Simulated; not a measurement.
System: Ir wire along [100], 24 atoms a period.

The cell holds 24 atoms: 24 Ir. Cell: a = 16.475 Å, b = 16.475 Å, c = 3.887 Å, α = 90.0°, β = 90.0°, γ = 90.0°. Vacuum lies along a and b. The structure's axis is c.

```xyz
24
Lattice="16.4750 0.0000 0.0000 0.0000 16.4750 0.0000 0.0000 0.0000 3.8872" Properties=species:S:1:pos:R:3
Ir    3.6033    7.3503    0.0000
Ir    5.4406    5.4406    0.0000
Ir    5.3268    9.3031    0.0000
Ir    7.3503    3.6033    0.0000
Ir    7.3105    7.3105    0.0000
Ir    7.1719   11.1482    0.0000
Ir    9.3031    5.3268    0.0000
Ir    9.1645    9.1645    0.0000
Ir    9.1247   12.8717    0.0000
Ir   11.1482    7.1719    0.0000
Ir   11.0344   11.0344    0.0000
Ir   12.8717    9.1247    0.0000
Ir    3.6033    9.1247    1.9436
Ir    5.3268    7.1719    1.9436
Ir    5.4406   11.0344    1.9436
Ir    7.1719    5.3268    1.9436
Ir    7.3105    9.1645    1.9436
Ir    7.3503   12.8717    1.9436
Ir    9.1247    3.6033    1.9436
Ir    9.1645    7.3105    1.9436
Ir    9.3031   11.1482    1.9436
Ir   11.0344    5.4406    1.9436
Ir   11.1482    9.3031    1.9436
Ir   12.8717    7.3503    1.9436
```

Level of theory: DFT PBE, plane waves, PAW; bands of a perfect wire; PAW set soft_1. Settings: cutoff 420 eV, 1×1×21 k-mesh, Fermi-Dirac occupations, smearing width 0.05 eV, PAW set soft 1. Spin-orbit coupling is left out.

Question: What does the calculation give for the electronic bands?

An even count of 408 valence electrons could fill 204 bands, but bands overlap in energy here, so the system is a metal. Of the bands kept, 4 cross the Fermi level on this path.

The electronic bands at the labelled points (eV, zero at the Fermi level; # counts the bands kept):

```
  point    #46    #47    #48    #49    #50   #51   #52   #53
      Γ  -0.05  -0.02   0.01   0.01   0.13  0.14  0.14  0.20
halfway  -0.31  -0.09  -0.09  -0.02  -0.01  0.00  0.00  0.09
      Z  -0.30  -0.30  -0.29  -0.29   0.13  0.13  0.23  0.23
```

Run time: 5.2 min on 4 threads of AMD EPYC 7R43 (Zen 3), shared host (SCF, bands and DOS, PBE, Ir, 24 atoms, k-mesh 1×1×21, cutoff 420 eV).

[Logs are printed without paths, hosts, clocks, repeated set-up lines and the standing remarks that a program may print on its own settings, such as how far it seeks lower states.]

[Hosts, paths, dates, database ids (printed as entryN), source tags and the programs' standing remarks are cut or masked in the printed files.]
